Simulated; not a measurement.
# Ba2C (model cell, started as cuprite): phonon inputs changed

Aim: a phonon run on Ba2C (model cell, started as cuprite) at the usual settings, then tests of other inputs against it.

Main program and level: unnamed code; DFT PBEsol, scalar-relativistic, plane waves, PAW.

The structure was built from a prototype and need not be the compound's stable phase.

## 1. Starting point

The structure is cubic, space group Pn-3m (No. 224). The conventional cell has a = 6.182 Å, b = 6.182 Å, c = 6.182 Å, α = 90.00°, β = 90.00°, γ = 90.00°. Nearest to C lie 4 Ba at 2.68 Å. Nearest to Ba lie 2 C at 2.68 Å. Farther neighbours are not listed.

## 2. Zone-centre response

The cell comes from relaxations at this level that are not shown. The zone centre comes first: it holds the modes that light can see, as far as symmetry allows. No field response is asked, since the mesh shows no gap.

File input.yaml:

```yaml
crystal:
  lattice:
    - [6.1820686643, 0.0, 0.0]
    - [0.0, 6.1820686643, 0.0]
    - [0.0, 0.0, 6.1820686643]
  atoms:
    - { symbol: C, position: [0.0, 0.0, 0.0] }
    - { symbol: C, position: [0.5, 0.5, 0.5] }
    - { symbol: Ba, position: [0.25, 0.25, 0.25] }
    - { symbol: Ba, position: [0.75, 0.75, 0.25] }
    - { symbol: Ba, position: [0.75, 0.25, 0.75] }
    - { symbol: Ba, position: [0.25, 0.75, 0.75] }
kpoints:
  mp_grid: { grid: [6, 6, 6] }
hamiltonian:
  xc: pbesol
scf:
  occupations: { method: methfessel_paxton, width: 0.2 }
output:
  eigenvalues: true
phonons:
  method: dfpt
```

On the command line:

```console
dft run input.yaml --threads 8 --pin off --max-ram 14336MiB --backend cpu --events-out ev --progress --plain --runs-dir out
```

Numbers of over 12 decimals in the logs are rounded to 6 here.

The program printed:

```text
Engine: dft, aarch64-unknown-linux-gnu
Pseudopotentials: kind: paw
Pseudopotential: C, paw, valence charge 4, recommended cutoff 420 eV (normal), C.paw
Pseudopotential: Ba, paw, valence charge 10, recommended cutoff 420 eV (normal), Ba.paw
Functional definition: PBEsol
  exchange = pbesol_x
  correlation = pbesol_c
Crystal: 6 atoms, lattice volume = 236.266 Å³
Basis set: ecut = 420 eV, 4625 PW (Γ), exchange–correlation on 96×96×96 points (8 copies of the dense FFT grid, shifted against one another)
Bands: 30, of which v1, the nominal top of the filled ones, is band 24 counted from 1 (23 counted from 0)
Symmetry: 48 space group operations
k-points: 68 of 216 (irreducible under 2 space group operations, time reversal used)
Non-local potential: C, projectors of the file, l = 0: 2, l = 1: 2, l = 2: 1
Non-local potential: Ba, projectors of the file, l = 0: 3, l = 1: 2, l = 2: 2, l = 3: 2
PAW form: soft (Blöchl's): semilocal exchange-correlation on the pseudo side does not see the compensation charge
PAW frozen core: C, regenerated for the run's functional, and the local potential with it (the file was generated under x = pbe(κ = 0.804, μ = 0.219515), c = pbe(β = 0.066725))
PAW frozen core: Ba, regenerated for the run's functional, and the local potential with it (the file was generated under x = pbe(κ = 0.804, μ = 0.219515), c = pbe(β = 0.066725))
PAW one-centre angular grid: C, 110 points (default); XC on 64 Gauss nodes
PAW one-centre angular grid: Ba, 194 points (default); XC on 64 Gauss nodes
Initial density: superposition of atomic densities (neutral atoms: chi_scale 0, normalization atom), corrected by the library's trained network
Initial wavefunctions: pseudopotential atomic-orbital guess
Functional: x = pbesol(κ = 0.804, μ = 0.123457), c = pbesol(β = 0.046)
SCF iter   1: F=—  HF=-23937.978194 eV  |F-HF|=—  |Δ(HF+E_count)|=         —  Δρ=5.68e-3  dr2=1.39e-1  ethr=1.77e-3  ⟨swp⟩=10.8  Hψ=25405  notcnv=0
automatic band count: the SCF goes on with 36 bands, as 30 were too few: they end inside the smearing window of the response
preconditioner: auto → Kerker (q_TF=auto, 2.092 Å⁻¹)  [metal: Δε(μ)=0.006 eV  Ē_g=10.770 eV  σ=0.200 eV  W_gap=0.03  n_scr=32 (ndim 8)  ℏωp=15.3 eV  f_vac=0.000  D(μ)=13.34/eV (n_scr^D=122)]
SCF iter   2: F=—  HF=-23937.962088 eV  |F-HF|=—  |Δ(HF+E_count)|=   1.61e-2  S|Δr|=    0.00e0  Δρ=2.52e-3  dr2=2.44e-2  ethr=2.90e-4  ⟨swp⟩=1.0  Hψ=2992  notcnv=0
SCF iter   3: F=—  HF=-23937.959264 eV  |F-HF|=—  |Δ(HF+E_count)|=   2.82e-3  S|Δr|=    0.00e0  Δρ=5.27e-4  dr2=1.61e-3  ethr=5.08e-5  ⟨swp⟩=2.0  Hψ=2620  notcnv=0
SCF iter   4: F=—  HF=-23937.959180 eV  |F-HF|=—  |Δ(HF+E_count)|=   8.36e-5  S|Δr|=    0.00e0  Δρ=2.01e-4  dr2=1.71e-4  ethr=3.34e-6  ⟨swp⟩=2.0  Hψ=3771  notcnv=0
SCF iter   5: F=—  HF=-23937.959168 eV  |F-HF|=—  |Δ(HF+E_count)|=   1.24e-5  S|Δr|=    0.00e0  Δρ=7.51e-5  dr2=1.66e-5  ethr=3.57e-7  ⟨swp⟩=1.2  Hψ=2221  notcnv=0
SCF iter   6: F=—  HF=-23937.959172 eV  |F-HF|=—  |Δ(HF+E_count)|=   4.19e-6  S|Δr|=    0.00e0  Δρ=1.24e-5  dr2=4.91e-7  ethr=3.47e-8  ⟨swp⟩=3.0  Hψ=4198  notcnv=0
SCF iter   7: F=—  HF=-23937.959125 eV  |F-HF|=—  |Δ(HF+E_count)|=   4.73e-5  S|Δr|=    0.00e0  Δρ=3.83e-6  dr2=3.53e-8  ethr=1.02e-9  ⟨swp⟩=2.4  Hψ=2846  notcnv=0
SCF iter   8: F=—  HF=-23937.959125 eV  |F-HF|=—  |Δ(HF+E_count)|=   1.70e-8  S|Δr|=    0.00e0  Δρ=1.23e-6  dr2=8.54e-9  ethr=7.35e-11  ⟨swp⟩=3.0  Hψ=4128  notcnv=0
SCF iter   9: F=—  HF=-23937.959125 eV  |F-HF|=—  |Δ(HF+E_count)|=  4.18e-10  S|Δr|=    0.00e0  Δρ=1.36e-7  dr2=9.04e-11  ethr=1.78e-11  ⟨swp⟩=1.8  Hψ=2284  notcnv=0
SCF iter  10: F=-23937.959125 eV  HF=-23937.959125 eV  |F-HF|=3.64e-12  |Δ(HF+E_count)|=  2.18e-11  S|Δr|=    0.00e0  Δρ=2.55e-8  dr2=1.38e-12  ethr=1.00e-12  ⟨swp⟩=12.2  Hψ=14629  notcnv=0
SCF 1 converged in 10 iterations: F = -23937.959125 eV  dr2 = 1.38e-12
  greatest PAW one-centre occupation: 0.957 electrons in one spin orbital (limit 2), on the Ba atom at site 4 (counted from 0), in its partial waves of l = 0
DFPT response loops at Γ: preconditioner auto → Kerker (q_TF=auto, 2.092 Å⁻¹) (partly filled bands, converged f_vac=0.000); β = 1.00, the filter's whole step (`scf.mixing.beta` (0.50) is not read by the response loops under this deck's `scf.mixing.preconditioner`; to damp them name `kerker` or `kerker_dos`, under which they read `scf.mixing.beta`, and type it under 1.00, their step now; both keys bind the ground state too); Broyden in place of MSR1
SCF converged after 10 iterations
Stability not checked: this state was not tested for a lower state beside it, because cold or Methfessel-Paxton smearing, or corrected tetrahedra, fill the levels in a way that the test cannot read (fill_not_monotonic; see scf.lower_state_search)
Free energy (F): -23937.959125 eV
Harris-Foulkes:  -23937.959125 eV  (|F-HF|=3.64e-12)
Internal energy: -23937.932134 eV  (E = F + TS)
E sigma→0 (E₀):  -23937.952377 eV
Entropy (-TS):   -0.026991 eV (-4.498 meV/atom)
Fermi energy:    6.397617 eV
--- Per-component energies (eV) ---
  E_band       = -270.628250
  E_kinetic    = 836.480012
  E_local      = -1688.633043  (includes V_loc(G=0)·N_el)
  E_nonlocal   = 290.317508
  E_hartree    = 551.210616
  E_xc         = -756.519806
  E_vxc        = -652.852140  (∫ρ·V_xc dr)
  E_paw        = -20750.507226  (= ΣΔE_a)
  E_vpaw       = -158.361851  (= ΣTr[D̂ρ^β])
  E_aug_tail   = -0.000000  (compensation charges beyond the density's cutoff)
  E_ewald      = -2420.928129
  E_core_change = 0.647934  (= ΣΔE_core)
  E_smearing   = -0.026991  (= −TS)
  E_closure    = 0.000000  (closes the sum)
  Σ components = -23937.959125   (vs F -23937.959125, Δ=0.00e0)
--- Band table (eV; the first three rows and the last of 68) ---
  k-point 0: bands = [... 20 lower, 4.5462, 4.6611, 6.5955, 6.5955, 7.0953, 7.0953, 7.0953, 7.1427, ... 8 higher]
  k-point 1: bands = [... 20 lower, 4.6886, 4.8070, 6.5522, 6.6869, 6.6869, 6.7186, 7.1075, 7.1606, ... 8 higher]
  k-point 2: bands = [... 20 lower, 5.0424, 5.1729, 6.1830, 6.1830, 6.3936, 6.8606, 7.0724, 7.4045, ... 8 higher]
  k-point 67: bands = [... 20 lower, 4.8288, 6.2777, 6.2777, 6.2777, 6.6730, 6.6730, 6.6730, 8.5298, ... 8 higher]
--- Phonons (Γ-DFPT): 2 representative perturbations + reference, on 68 of 216 k-points (Σ response iterations 7) ---
  k mesh reduced under 2 symmetry operations, with k and −k counted as one. Each operation leaves every solved perturbation unchanged. A smaller set is not used because it would not reduce the number of displacements times k-points to solve
  ASR residual: 2.596e-5 → 0.000e0 eV/Å²; symmetrization residual: 1.096e-6 eV/Å²
  ASR residual per site (eV/Å²): 2.60e-5 2.60e-5 4.25e-6 4.25e-6 4.25e-6 4.25e-6
  Γ frequencies (cm⁻¹): -114.31 -114.31 -114.31 0.00 0.00 0.00 33.31 33.31 33.31 52.65 52.65 111.27 146.25 146.25 146.25 202.79 202.79 202.79
  non-analytic LO–TO correction: not included (Born effective charges unavailable; polar crystals: no LO–TO splitting at Γ)
```

Wall time 26 s (8 threads of Arm Neoverse V2, shared host); peak memory 2.5 GiB; 3.2 min of CPU time.

In the SCF lines HF is the Harris–Foulkes energy and dr2 the Hartree energy of the density residual, in eV; the loop may stop once dr2 is under the threshold and the program's other checks hold. Hψ counts applications of the Hamiltonian.

This step gave:

| Property | Result |
| --- | --- |
| volume per atom | 39.38 Å³ |
| gap on the k-mesh | 0 eV |
| sum-rule residual before enforcement | 2.60e-5 eV/Å² |
| point group | m-3m |
| highest optical mode at the zone centre (no LO-TO term) | 202.8 cm⁻¹ |
| lowest optical zone-centre mode | -114.3 cm⁻¹ |

Patterns of degenerate modes are one choice out of their space. The modes at Γ (shares of kinetic energy by element, %) (negative means imaginary):

```csv
mode,frequency (cm⁻¹),symmetry,C %,Ba %
1,-114.3,T1u,34,66
2,-114.3,T1u,34,66
3,-114.3,T1u,34,66
4,0.0,acoustic,4,96
5,0.0,acoustic,4,96
6,0.0,acoustic,4,96
7,33.3,T2u,0,100
8,33.3,T2u,0,100
9,33.3,T2u,0,100
10,52.6,Eu,0,100
11,52.6,Eu,0,100
12,111.3,A2u,0,100
13,146.2,T2g,100,0
14,146.2,T2g,100,0
15,146.2,T2g,100,0
16,202.8,T1u,62,38
17,202.8,T1u,62,38
18,202.8,T1u,62,38
```

Displacements in mode 1 (-114.3 cm⁻¹), the largest set to 1:
```
C1  -0.14 -0.32  1.00
C2  -0.14 -0.32  1.00
Ba3  0.15  0.19 -0.14
Ba4 -0.26 -0.22  0.05
Ba5  0.27 -0.16 -0.01
Ba6 -0.13  0.25 -0.08
```

Displacements in mode 14 (146.2 cm⁻¹), the largest set to 1:
```
C1  -0.06  1.00 -0.88
C2   0.06 -1.00  0.88
Ba3  0.00  0.00  0.00
Ba4  0.00  0.00  0.00
Ba5  0.00  0.00  0.00
Ba6  0.00  0.00  0.00
```

Before it was imposed, the acoustic sum rule was missed by 2.6e-5 eV/Å². Small misses are needed for a sound result but don't prove that mesh and cutoff are converged. The lowest optical mode is imaginary, 114.3i cm⁻¹, so the energy falls along it.

## 3. Response at finite wavevector

Stability and thermal properties need the whole zone. Linear response on a 2×2×2 q mesh gives force constants as far as a supercell of that size would.

Edit input.yaml of step 2 so:

```diff
@@ -22 +22,8 @@
   method: dfpt
+  qmesh: [2, 2, 2]
+  temperatures: { t_max: 1000, t_step: 50 }
+  qpath:
+    path:
+      - [[0.0, 0.0, 0.0], [0.0, 0.5, 0.0], [0.5, 0.5, 0.0], [0.0, 0.0, 0.0], [0.5, 0.5, 0.5], [0.0, 0.5, 0.0]]
+      - [[0.5, 0.5, 0.5], [0.5, 0.5, 0.0]]
+    npoints: 10
```

The program printed:

```text
Warning: phonons: the dynamical matrix that this run interpolates holds no multipole term above the dipole-dipole one, and a site of this crystal is no centre of inversion, so its interpolated transverse optical and acoustic branches and sound speeds can stay off near Gamma, and the density of states and the thermodynamics with them. What a run solves at a wave vector of phonons.qpoints, Gamma apart, where the deck admits one, is free of this, and under fd what a larger phonons.supercell samples
[...]
Crystal: 6 atoms, lattice volume = 236.266 Å³
Basis set: ecut = 420 eV, 4625 PW (Γ), exchange–correlation on 96×96×96 points (8 copies of the dense FFT grid, shifted against one another)
Bands: 30, of which v1, the nominal top of the filled ones, is band 24 counted from 1 (23 counted from 0)
Symmetry: 48 space group operations
k-points: 20 of 216
[...]
SCF iter   1: F=—  HF=-23937.978470 eV  |F-HF|=—  |Δ(HF+E_count)|=         —  Δρ=5.68e-3  dr2=1.39e-1  ethr=1.77e-3  ⟨swp⟩=10.9  Hψ=7486  notcnv=0
[...]
SCF iter  10: F=-23937.959125 eV  HF=-23937.959125 eV  |F-HF|=1.46e-11  |Δ(HF+E_count)|=  2.55e-11  S|Δr|=    0.00e0  Δρ=3.13e-8  dr2=2.75e-12  ethr=1.00e-12  ⟨swp⟩=11.2  Hψ=4324  notcnv=0
SCF 1 converged in 10 iterations: F = -23937.959125 eV  dr2 = 2.75e-12
[...]
iter 1 solved again at ethr=2.99e-7 eV; its pass at ethr=3.10e-3 eV (dr2=1.43e-4 eV) is discarded
SCF iter   1: F=—  HF=-23937.959172 eV  |F-HF|=—  |Δ(HF+E_count)|=         —  Δρ=6.54e-7  dr2=1.32e-9  ethr=2.99e-7  ⟨swp⟩=3.9  Hψ=5026  notcnv=0
eigensolver tolerance schedule: the retry pair's looser diagonalisation over-reported the residual by 108745.05 of it (diagonalisation noise at an unbounded share of the residual, at the tolerance the schedule requests for it); recorded, not acted on — ethr = c·dr2/N_el stays at c = 1.0e-1
[...]
SCF iter   2: F=—  HF=-23937.959125 eV  |F-HF|=—  |Δ(HF+E_count)|=   4.75e-5  S|Δr|=    0.00e0  Δρ=4.54e-7  dr2=8.78e-10  ethr=2.75e-12  ⟨swp⟩=4.1  Hψ=1800  notcnv=0
[...]
SCF iter   5: F=-23937.959125 eV  HF=-23937.959125 eV  |F-HF|=7.28e-12  |Δ(HF+E_count)|=    0.00e0  S|Δr|=    0.00e0  Δρ=3.70e-8  dr2=3.26e-12  ethr=1.00e-12  ⟨swp⟩=1.9  Hψ=1565  notcnv=0
SCF 2 converged in 5 iterations: F = -23937.959125 eV  dr2 = 3.26e-12
phonons: the bands overlap, so this run is a metal and interpolates without the dipole-dipole term. If the crystal is really an insulator or semiconductor, its LO-TO splitting is missing
NSCF: frozen V_eff on 20 k-points
[...]
DFPT response loops at q = (0, 0, 0) (fractional): preconditioner auto → Kerker (q_TF=auto, 2.092 Å⁻¹) (partly filled bands, converged f_vac=0.000); β = 1.00, the filter's whole step (`scf.mixing.beta` (0.50) is not read by the response loops under this deck's `scf.mixing.preconditioner`; to damp them name `kerker` or `kerker_dos`, under which they read `scf.mixing.beta`, and type it under 1.00, their step now; both keys bind the ground state too); Broyden in place of MSR1
[...]
SCF converged after 10 iterations
[...]
Free energy (F): -23937.959125 eV
[...]
Internal energy: -23937.932134 eV  (E = F + TS)
E sigma→0 (E₀):  -23937.952377 eV
Entropy (-TS):   -0.026991 eV (-4.498 meV/atom)
Fermi energy:    6.397617 eV
[...]
--- Band table (eV; the first three rows and the last of 20) ---
  k-point 0: bands = [... 20 lower, 4.5462, 4.6611, 6.5955, 6.5955, 7.0953, 7.0953, 7.0953, 7.1427, ... 8 higher]
  k-point 1: bands = [... 20 lower, 4.6886, 4.8070, 6.5522, 6.6869, 6.6869, 6.7186, 7.1075, 7.1606, ... 8 higher]
  k-point 2: bands = [... 20 lower, 5.0424, 5.1729, 6.1830, 6.1830, 6.3936, 6.8606, 7.0724, 7.4045, ... 8 higher]
  k-point 19: bands = [... 20 lower, 4.8288, 6.2777, 6.2777, 6.2777, 6.6730, 6.6730, 6.6730, 8.5298, ... 8 higher]
--- Phonons (Γ-DFPT): 2 representative perturbations + reference (Σ response iterations 7) ---
  ASR residual: 3.020e-5 → 0.000e0 eV/Å²; symmetrization residual: 3.317e-7 eV/Å²
  ASR residual per site (eV/Å²): 3.02e-5 3.02e-5 4.21e-6 4.21e-6 4.21e-6 4.21e-6
[...]
--- Phonons (arbitrary-q DFPT): 4 irreducible q on the 2×2×2 mesh ---
  q = [0.0000, 0.0000, 0.0000] (star 1, of the zone-centre solve; hermiticity 3.71e-7, symmetrization 5.33e-13): -114.31 -114.31 -114.31 -0.00 0.00 0.00 33.31 33.31 33.31 52.65 52.65 111.27 146.25 146.25 146.25 202.79 202.79 202.79
  q = [0.0000, 0.0000, -0.5000] (star 3, 4 solved perturbations in 284 linear systems a pass and spin channel, the states on 112 of 216 k-point pairs; hermiticity 7.98e-7, symmetrization 1.50e-13): -131.72 -131.72 -117.75 -117.75 -18.38 -18.38 31.90 31.90 31.91 31.91 42.09 42.09 63.72 63.72 115.58 115.58 233.29 233.29
[...]
sum rule: each row above includes the acoustic sum rule's correction from the zone centre's row sums; it moved no ω² by more than (0.83 cm⁻¹)²
  mesh force constants: q→R imaginary residual 3.45e-17; ASR residual 3.020e-5 → 0.000e0 eV/Å²; symmetrization residual 2.665e-15 eV/Å²
  interpolated dispersion: 62 rows × 18 modes
  density of states and harmonic sums: on the 10×10×10 q-mesh, interpolated from the force constants of a 2×2×2 supercell (no non-analytic term)
  largest difference from the sums on the solved wave vectors: F 1.74e-2 eV, S 2.20e-5 and C_V 3.07e-6 eV/K
  zero-point energy: 0.068994 eV/cell   skipped modes (ω ≤ 0): 347, of them read as no rigid motion or as one in doubt: 344 (6.283e0 modes/cell left out, lowest -131.72 cm⁻¹)   left out of the sums: 3.49e-1 of the cell's modes: C_V's classical limit lies that fraction below 3 k_B per atom; for a crystal, a wire or a layer, F and S can be off by more, and a phonons.interpolated_qmesh denser along its periods is the remedy for the sampling
```

The job ended after 2 min (8 threads; peak memory 2.8 GiB; 15 min of CPU time).

Numbers from this step:

| Item | Value |
| --- | --- |
| sum-rule residual before enforcement | 3.02e-5 eV/Å² |
| lowest frequency on the path | -131.7 cm⁻¹ |
| highest frequency on the path or at a solved wavevector | 233.3 cm⁻¹ |
| lowest mode on the q mesh (acoustic modes at Γ apart) | -131.7 cm⁻¹ |

Frequencies (cm⁻¹) solved at each irreducible wavevector; negative means imaginary. Frequencies by wavevector, by row:

```csv
q in reciprocal lattice units,star,mode 1,mode 2,mode 3,mode 4,mode 16,mode 17,mode 18
0 0 0,1,-114.3,-114.3,-114.3,0,202.8,202.8,202.8
0 0 -0.5,3,-131.7,-131.7,-117.8,-117.8,115.6,233.3,233.3
0 -0.5 -0.5,3,-75.6,-75.6,-58,-58,141.9,209.1,209.1
-0.5 -0.5 -0.5,1,-78.4,-78.4,-78.4,-70.5,206.1,206.1,206.1
```

Symmetry leaves 4 wavevectors to solve. The lowest mode among them, the acoustic zeros apart, lies at q = (0, 0, -0.5) and is imaginary, 131.7i cm⁻¹, so the energy falls along it.

[end of part 1 of 2]

[Logs are printed without paths, hosts, clocks, repeated set-up lines and the standing remarks that a program may print on its own settings, such as how far it seeks lower states.]

[Hosts, paths, dates, database ids (printed as entryN), source tags and the programs' standing remarks are cut or masked in the printed files.]
